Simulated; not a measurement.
Entries from a set of simulations; values are calculated unless marked as measured.

```
BeGa2 (built on the sites of a database entry of SrGa2): from the cell to its ph
1.0
     4.40858    0.00000    0.00000
    -2.20429    3.81794    0.00000
     0.00000    0.00000    2.55590
Be Ga
1 2
Direct
  0.00000 0.00000 0.00000
  0.33333 0.66667 0.50000
  0.66667 0.33333 0.50000
# method: DFT LDA, scalar-relativistic, plane waves, norm-conserving pseudopotentials
# program: unnamed code
# settings of one run: cutoff 1197.3 eV, 12×12×16 k-mesh, 2×2×2 q-mesh, Methfessel-Paxton occupations, smearing width 0.2 eV, PAW set nc
# cost: 5 runs, 7.9 min in all on 8 threads of Arm Neoverse V2, shared host (the runs of this entry)
# notes: The structure was built from a prototype and need not be the compound’s stable phase. The program’s warnings: eigensolver not converged, phonon interpolation lacks quadrupole term and vibrations at or below zero. With no gap, or one that is small against the smearing, the frequencies hang on the k mesh and the smearing, most of all near Kohn anomalies. A phonon run warned that its eigensolver left some bands unconverged in a pass. The starting cell was built on a prototype and not taken from a measurement, so the phase need not exist. The q mesh stands for a supercell only 5.1 Å across, so branches between the solved wavevectors are rough. [rest of the remark cut]
# space group after relaxation (within 0.01 Å): P6/mmm
# volume per atom: 14.3 Å³
# electronic character: no gap on this mesh
# highest optical mode at the zone centre (no LO-TO term): 193 cm⁻¹
# lowest optical zone-centre mode: -58.6 cm⁻¹
# lowest mode on the q mesh (acoustic modes at Γ apart): -183 cm⁻¹
# highest frequency on the path or at a solved wavevector: 235 cm⁻¹
# imaginary modes on the 2×2×2 q mesh: yes
```

[Logs are printed without paths, hosts, clocks, repeated set-up lines and the standing remarks that a program may print on its own settings, such as how far it seeks lower states.]

[Hosts, paths, dates, database ids (printed as entryN), source tags and the programs' standing remarks are cut or masked in the printed files.]
